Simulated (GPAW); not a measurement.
**Dielectric function and optical constants of MgB2**

Aim: the dielectric function of MgB2, and the optical constants that follow from it.

Main program and level: GPAW 26.7.0; DFT, PBE, plane-wave PAW (GPAW data sets), scalar-relativistic, RPA, optical limit.

### Step 1. Starting point

It takes space group P6/mmm (No. 191, hexagonal). Conventional cell: a = 3.085 Å, b = 3.085 Å, c = 3.523 Å, α = 90.00°, β = 90.00°, γ = 120.00°. Nearest to Mg lie 12 B at 2.51 Å. Nearest to B lie 3 B at 1.78 Å and 6 Mg at 2.51 Å. Farther neighbours are not listed.

### Step 2. Ground state

First the ground state: is it a metal or has it a gap?

This step: DFT, PBE, plane-wave PAW (GPAW data sets), scalar-relativistic, ground state (GPAW 26.7.0).

Input file gs.py:

```python
from ase import Atoms
from ase.dft.bandgap import bandgap
from gpaw import GPAW, PW, FermiDirac

atoms = Atoms(['Mg', 'B', 'B'],
              cell=[[3.085000000014, 0.000000000000, 0.000000000000],
                    [-1.542500000007, 2.671688370688, 0.000000000000],
                    [0.000000000000, 0.000000000000, 3.523000000000]],
              scaled_positions=[[0.000000000000, 0.000000000000, 0.000000000000],
                                [0.666666666667, 0.333333333333, 0.500000000000],
                                [0.333333333333, 0.666666666667, 0.500000000000]],
              pbc=[True, True, True])
atoms.calc = GPAW(mode=PW(400), xc='PBE', kpts={'size': (9, 9, 6), 'gamma': True},
                  occupations=FermiDirac(0.05), maxiter=150, txt='gs.txt')
print('energy (eV)', atoms.get_potential_energy())
print('Fermi level (eV)', atoms.calc.get_fermi_level())
print('valence electrons', atoms.calc.get_number_of_electrons())
print('gap (eV)', bandgap(atoms.calc, output=None)[0])
print('direct gap (eV)', bandgap(atoms.calc, direct=True, output=None)[0])
atoms.calc.write('gs.gpw')
```

Run with:

```console
OMP_NUM_THREADS=1 python gs.py
```

Numbers of over 12 decimals in the logs are rounded to 6 here.

Output:

```text
__  _  _
 | _ |_)|_||  |
 |__||  | ||/\| - 26.7.0

Versions:
  Python: 3.12.14
  ASE:    3.29.0
  Numpy:  2.5.5
  Scipy:  1.18.1
  Libxc:  7.0.0

Input parameters:
  mode=PW(ecut=400.0),
  kpts=MonkhorstPack(size=(9, 9, 6), gamma=True),
  maxiter=150,
  occupations=Occupations(name='fermi-dirac', width=0.05, fixmagmom=False),
  xc=XC(name='PBE')

Diagonalizing LCAO Hamiltonian
Converting LCAO to pw mode

         B  B

       Mg

Atoms  # Å, Bohr magnetons
|   | symbol |         x |        y |        z |    initial magnetic moments |
| 0 |     Mg |  0.000000 | 0.000000 | 0.000000 | ( 0.0000,  0.0000,  0.0000) |
| 1 |      B |  1.542500 | 0.890563 | 1.761500 | ( 0.0000,  0.0000,  0.0000) |
| 2 |      B | -0.000000 | 1.781126 | 1.761500 | ( 0.0000,  0.0000,  0.0000) |

Unit cell  # Å
| periodic |         x |        y |        z |  lengths |     angles |
|      yes |  3.085000 | 0.000000 | 0.000000 | 3.085000 |  90.000000 |
|      yes | -1.542500 | 2.671688 | 0.000000 | 3.085000 |  90.000000 |
|      yes |  0.000000 | 0.000000 | 3.523000 | 3.523000 | 120.000000 |

Number of symmetries: 24
Symmetry operations  # r_c * U_cc + t_c -> r_c
|    | kind |            matrix            |
|  0 |  σ   |  1, 1, 0,  0,-1, 0,  0, 0, 1 |
|  1 |  C2  |  1, 1, 0,  0,-1, 0,  0, 0,-1 |
|  2 |  C6  |  1, 1, 0, -1, 0, 0,  0, 0, 1 |
|  3 |  S6  |  1, 1, 0, -1, 0, 0,  0, 0,-1 |
|  4 |  E   |  1, 0, 0,  0, 1, 0,  0, 0, 1 |
|  5 |  σ   |  1, 0, 0,  0, 1, 0,  0, 0,-1 |
|  6 |  σ   |  1, 0, 0, -1,-1, 0,  0, 0, 1 |
|  7 |  C2  |  1, 0, 0, -1,-1, 0,  0, 0,-1 |
|  8 |  σ   |  0, 1, 0,  1, 0, 0,  0, 0, 1 |
|  9 |  C2  |  0, 1, 0,  1, 0, 0,  0, 0,-1 |
| 10 |  C3  |  0, 1, 0, -1,-1, 0,  0, 0, 1 |
| 11 |  S3  |  0, 1, 0, -1,-1, 0,  0, 0,-1 |
| 12 |  C6  |  0,-1, 0,  1, 1, 0,  0, 0, 1 |
| 13 |  S6  |  0,-1, 0,  1, 1, 0,  0, 0,-1 |
| 14 |  σ   |  0,-1, 0, -1, 0, 0,  0, 0, 1 |
| 15 |  C2  |  0,-1, 0, -1, 0, 0,  0, 0,-1 |
| 16 |  σ   | -1, 0, 0,  1, 1, 0,  0, 0, 1 |
| 17 |  C2  | -1, 0, 0,  1, 1, 0,  0, 0,-1 |
| 18 |  C2  | -1, 0, 0,  0,-1, 0,  0, 0, 1 |
| 19 |  i   | -1, 0, 0,  0,-1, 0,  0, 0,-1 |
| 20 |  C3  | -1,-1, 0,  1, 0, 0,  0, 0, 1 |
| 21 |  S3  | -1,-1, 0,  1, 0, 0,  0, 0,-1 |
| 22 |  σ   | -1,-1, 0,  0, 1, 0,  0, 0, 1 |
| 23 |  C2  | -1,-1, 0,  0, 1, 0,  0, 0,-1 |

BZ-sampling:
  Number of BZ points: 486
  Number of IBZ points: 48

  Monkhorst-Pack size: [9, 9, 6]
  Monkhorst-Pack shift: [0.0, 0.0, 0.083333]

K-points  # in reciprocal-cell coordinates
|     |                                coordinates |     weight |
|   0 | (  0.00000000,   0.00000000,   0.00000000) | 0.00205761 |
|   1 | (  0.00000000,   0.00000000,   0.16666667) | 0.00411523 |
|   2 | (  0.00000000,   0.00000000,   0.33333333) | 0.00411523 |
|   3 | (  0.00000000,   0.00000000,   0.50000000) | 0.00205761 |
|   4 | (  0.11111111,   0.00000000,   0.00000000) | 0.01234568 |
|   5 | (  0.11111111,   0.00000000,   0.16666667) | 0.02469136 |
|   6 | (  0.11111111,   0.00000000,   0.33333333) | 0.02469136 |
|   7 | (  0.11111111,   0.00000000,   0.50000000) | 0.01234568 |
|   8 | (  0.22222222,  -0.11111111,   0.00000000) | 0.01234568 |
|   9 | (  0.22222222,  -0.11111111,   0.16666667) | 0.02469136 |
| ... |                                            |            |
|  47 | (  0.44444444,   0.44444444,   0.50000000) | 0.01234568 |

Plane wave coefficients: 543
Cutoff: 400.0 eV

Spin-components: 1 (collinear spins)
Bands:           14
Projectors:      15
Spin-degeneracy: 2
Datatype:        complex128

Parallelization:
  kpt:    1
  domain: 1
  band:   1

Density:
  Valence electrons: 16.0
  Components: 1
  Grid points: [15 15 18]
  Charge: 0.0  # |e|

Potential:
  Grid points: [15 15 18]

species:
  Mg:
    name:    Magnesium
    id:
    Z:       12.0
    valence: 10
    core:    2
    charge:  0.0  # [|e|]
    compensation charges:
      type: gauss
      rc: 0.33  # [Å]
      lmax: 2
    cutoffs:
      filter: 1.86  # [Å]
      core: 0.54  # [Å]
    projectors
    | kind |    occ | energy [eV] | rcut [Å] |
    |   2s |  2.000 |     -79.840 |    1.090 |
    |   3s |  2.000 |      -4.705 |    1.090 |
    |   2p |  6.000 |     -46.613 |    1.085 |
    |   3p |  0.000 |      -1.330 |    1.085 |
    |    d |        |       0.000 |    1.037 |

    Using partial waves for Mg as LCAO basis

  B:
    name:    Boron
    id:
    Z:       5.0
    valence: 3
    core:    2
    charge:  0.0  # [|e|]
    compensation charges:
      type: gauss
      rc: 0.20  # [Å]
      lmax: 2
    cutoffs:
      filter: 1.14  # [Å]
      core: 1.38  # [Å]
    projectors
    | kind |    occ | energy [eV] | rcut [Å] |
    |   2s |  2.000 |      -9.443 |    0.635 |
    |   2p |  1.000 |      -3.606 |    0.635 |
    |    s |        |      17.768 |    0.635 |
    |    p |        |      23.605 |    0.635 |
    |    d |        |       0.000 |    0.635 |

    Using partial waves for B as LCAO basis

Reference energy: -6788.624023  # eV

eigensolver:
  PPCG
  Converge bands: occupied
  niter=2

density mixing:
  MSR1-Mixer
  Pratt-step length: 0.05
  Maximum mixing coefficient: 0.75
  Old densities: 10
  SVD Regularization: 0.005
  Good broyden scale: 1.0
  Trust region scale: 1.0
  Backstep threshold: 4.0
  History deletion threshold: 6.0
  Fourier metric: weight=20.0, sigma=0.015

occupation numbers:
  Fermi-Dirac:
    width: 0.0500  # eV

poisson solver:
  ecut: 3200.0  # eV

xc functional:
  name: PBE with 2 nearest neighbor stencil

convergence criteria:
- Maximum [total energy] change in last 3 cyles: 0.0005 eV / valence electron
- Maximum integral of absolute [dens]ity change: 0.0001 electrons / valence electron
- Maximum integral of absolute [eigenst]ate change: 4e-08 eV^2 / valence electron
maximum number of iterations: 150

SCF iterations
|iter     |      energy | eigst |  dens |
|iter:   1||  -16.766326 | -0.23 |       |
|iter:   2||  -16.495207 | -2.15 | -0.95 |
|iter:   3||  -15.324329 | -0.86 | -0.99 |
|iter:   4||  -15.315977 | -3.12 | -1.75 |
|iter:   5||  -15.317362 | -3.72 | -2.07 |
|iter:   6||  -15.317248c| -4.77 | -2.90 |
|iter:   7||  -15.317259c| -5.87 | -3.49 |
|iter:   8||  -15.317256c| -7.59c| -4.25c|

Converged in 8 steps
SCF loop duration: 4.758 s (0.595 s/step)
Energy contributions relative to reference atoms: (reference = -6788.624023)

Energy contributions:
  Kinetic:          10.673411
  Coulomb:          -6.670696
  Zero:             -0.035130
  External:          0.000000
  Xc:              -19.280996
  Entropy:          -0.007691
  Spinorbit:         0.000000
  ----------------------------
  Free energy:     -15.321102
  Extrapolated:    -15.317256

dipole moment: (-2.214207, -3.835119, -5.057148)  # |e|*Ang

Fermi level: 7.128
Eigenvalues  # (at kpt = [0.000, 0.000, 0.000])
| band index |      eig [eV] | occ [0-2] |
|          0 |       -68.043 |     2.000 |
|          1 |       -34.804 |     2.000 |
|          2 |       -34.804 |     2.000 |
|          3 |       -34.794 |     2.000 |
|          4 |        -5.211 |     2.000 |
|          5 |         4.271 |     2.000 |
|          6 |         7.554 |     0.000 |
|          7 |         7.554 |     0.000 |
|          8 |         8.875 |     0.000 |
|          9 |        13.496 |     0.000 |
|         10 |        13.496 |     0.000 |
|         11 |        15.275 |     0.000 |
|         12 |        17.130 |     0.000 |
|         13 |        19.885 |     0.000 |

No gap
No difference between direct/indirect transitions

--- standard output ---
energy (eV) -15.317256
Fermi level (eV) 7.128239
valence electrons 16.0
gap (eV) 0.0
direct gap (eV) 0.0
```

It took 6.2 s on 1 thread of Arm Neoverse V2, shared host; peak memory 0.13 GiB.

This step gave:

* energy: -15.32 eV
* Fermi energy: 7.128 eV
* electrons: 16

There are states at the Fermi level within the smearing, so the occupations stay smeared and the carriers get a Drude term.

### Step 3. Bands for the response

The response needs many more empty bands than the density does.

This step: DFT, PBE, plane-wave PAW (GPAW data sets), scalar-relativistic, bands at fixed density (GPAW 26.7.0).

Input file nscf.py:

```python
from ase.dft.bandgap import bandgap
from gpaw import GPAW, FermiDirac

calc = GPAW('gs.gpw').fixed_density(kpts={'size': (18, 18, 18), 'gamma': True}, nbands=31, convergence={'bands': 25},
                                    occupations=FermiDirac(0.05), txt='nscf.txt')
print('gap (eV)', bandgap(calc, output=None)[0])
print('direct gap (eV)', bandgap(calc, direct=True, output=None)[0])
print('top band over the Fermi level (eV)', min(calc.get_eigenvalues(kpt=k)[24] for k in range(len(calc.get_ibz_k_points()))) - calc.get_fermi_level())
calc.write('full.gpw', mode='all')
```

Run with:

```console
OMP_NUM_THREADS=1 python nscf.py
```

Output:

```text
Diagonalizing LCAO Hamiltonian
Converting LCAO to pw mode
convergence criteria:
- Maximum integral of absolute [eigenst]ate change: 4e-08 eV^2 / valence electron
maximum number of iterations: 150

SCF iterations
|iter     |      energy | eigst |  dens |
|iter:   1||             | +2.65 |       |
|iter:   2||             | +0.99 |       |
|iter:   3||             | -0.38 |       |
|iter:   4||             | -2.45 |       |
|iter:   5||             | -3.78 |       |
|iter:   6||             | -5.68 |       |
|iter:   7||             | -6.90 |       |
|iter:   8||             | -7.67c|       |
SCF steps: 8
  __  _  _
 | _ |_)|_||  |
 |__||  | ||/\| - 26.7.0

Versions:
  Python: 3.12.14
  ASE:    3.29.0
  Numpy:  2.5.5
  Scipy:  1.18.1
  Libxc:  7.0.0

Input parameters:
  mode=PW(ecut=400.0),
  convergence={'bands': 25},
  gpts=array([15, 15, 18]),
  kpts=MonkhorstPack(size=(18, 18, 18), gamma=True),
  maxiter=150,
  nbands=31,
  occupations=Occupations(name='fermi-dirac', width=0.05, fixmagmom=False),
  parallel={},
  xc=XC(name='PBE')

--- standard output ---
gap (eV) 0.0
direct gap (eV) 0.0
top band over the Fermi level (eV) 23.865624
```

Wall time 76 s (1 thread); peak memory 0.28 GiB.

### Step 4. Dielectric function, RPA

Local fields let the induced charge screen the field inside the cell, which as a rule lowers ε, most along directions where the density is uneven.

This step: DFT, PBE, plane-wave PAW (GPAW data sets), scalar-relativistic, RPA, optical limit (GPAW 26.7.0).

Input file df.py:

```python
from gpaw.response.df import DielectricFunction

df = DielectricFunction('full.gpw', frequencies={'type': 'nonlinear', 'domega0': 0.03, 'omega2': 8},
                        ecut=80,
                        eta=0.15,
                        nbands=25,
                        rate=0.05,
                        txt='df.txt')
for direction in ['x', 'z']:
    df.get_dielectric_function(xc='RPA', direction=direction, filename=f'df_{direction}.csv')
```

Run with:

```console
OMP_NUM_THREADS=1 python df.py
```

Output:

```text
Using integrator: PointIntegrator
NonLinearFrequencyDescriptor(from 0.000 to 109.149 eV, 548 points)
Nonperiodic BCs:  [False False False]
Using integrator: PointIntegrator
NonLinearFrequencyDescriptor(from 0.000 to 109.149 eV, 548 points)
Nonperiodic BCs:  [False False False]
Using integrator: PointIntegrator

Calculating chi0 body with:
    Ground state adapter containing:
    Number of spins: 1
    Number of kpoints: 5832
    Number of irreducible kpoints: 370
    Number of completely occupied states: 6
    Number of partially occupied states: 9

    Linear response parametrization:
    q_c: [0.0, 0.0, 0.0]
    Number of frequency points: 548
    Planewave cutoff: 80.0
    Number of bands: 25
    Number of planewaves: 53
    Broadening (eta): 0.15

Integrating chi0 body.

Symmetries of q_c:
    Direct symmetries (Uq -> q): 24
    Indirect symmetries (TUq -> q): 0
In total 24 allowed symmetries.

370 groups of equivalent kpoints. 93.655693% reduction.

Integral kind: spectral function

Calculating chi0 optical extensions with:
    Ground state adapter containing:
    Number of spins: 1
    Number of kpoints: 5832
    Number of irreducible kpoints: 370
    Number of completely occupied states: 6
    Number of partially occupied states: 9

    Linear response parametrization:
    Number of frequency points: 548
    Planewave cutoff: 80.0
    Number of bands: 25
    Number of planewaves: 53
    Broadening (eta): 0.15
Integrating chi0 head and wings.

Symmetries of q_c:
    Direct symmetries (Uq -> q): 24
    Indirect symmetries (TUq -> q): 0
In total 24 allowed symmetries.

370 groups of equivalent kpoints. 93.655693% reduction.

Integral kind: spectral function wings

Calculating drude chi0 with:
    Number of frequency points:548
    Plasma frequency decay rate: 0.05 eV

    Ground state adapter containing:
    Number of spins: 1
    Number of kpoints: 5832
    Number of irreducible kpoints: 370
    Number of completely occupied states: 6
    Number of partially occupied states: 9

Symmetries of q_c:
    Direct symmetries (Uq -> q): 24
    Indirect symmetries (TUq -> q): 0
In total 24 allowed symmetries.

370 groups of equivalent kpoints. 93.655693% reduction.

Integral kind: intraband
Plasma frequency:
[[8.08-0.j 0.  +0.j 0.  +0.j]
 [0.  +0.j 8.08-0.j 0.  +0.j]
 [0.  +0.j 0.  +0.j 8.57-0.j]]
```

Elapsed: 17 s, on 1 thread; peak memory 0.28 GiB.

Read-outs, printed or worked out from the files:

* centre of weight of the strongest loss peak in the window: 20.52 eV

Some rows of df_x.csv (energy; Re and Im without local fields; Re and Im with them):

```text
0.000000, 26166.191219, -0.000000, 26165.282897, -0.000000
0.555532, -201.856679, 47.400016, -201.969553, 47.251022
1.143969, -40.926739, 9.860345, -41.252398, 9.799262
1.768324, -12.171101, 4.262731, -12.581196, 4.181731
2.431988, -7.894009, 9.688590, -8.090420, 9.441206
3.138794, -4.182414, 3.914326, -4.418845, 3.781085
3.893091, -0.879112, 2.226183, -1.157127, 2.113338
4.699832, 3.235173, 2.274672, 2.761867, 2.039963
5.564682, 4.070099, 4.375908, 3.724892, 3.967762
6.494155, 7.580568, 8.931684, 7.081327, 7.652940
7.495775, -2.916911, 12.406145, -1.599791, 11.917624
8.578281, -3.339504, 6.514613, -2.660674, 6.481596
9.751884, -2.809077, 2.634420, -2.611189, 2.698660
11.028587, -2.338660, 2.608094, -2.084001, 2.721347
12.422601, -1.480188, 1.202989, -1.400141, 1.249570
13.950874, -1.115729, 0.832289, -1.056261, 0.887519
15.633783, -0.745192, 0.632489, -0.698114, 0.693856
17.496047, -0.376171, 0.444090, -0.333207, 0.520096
19.567954, -0.060004, 0.257346, -0.064908, 0.304971
21.887015, 0.197436, 0.192467, 0.196678, 0.215694
```

(Continued in part 2 of 2.)

[Machine, clock and banner lines and Python warnings are left out of the logs.]

[Logs are printed without paths, hosts, clocks, repeated set-up lines and the standing remarks that a program may print on its own settings, such as how far it seeks lower states.]

[Hosts, paths, dates, database ids (printed as entryN), source tags and the programs' standing remarks are cut or masked in the printed files.]
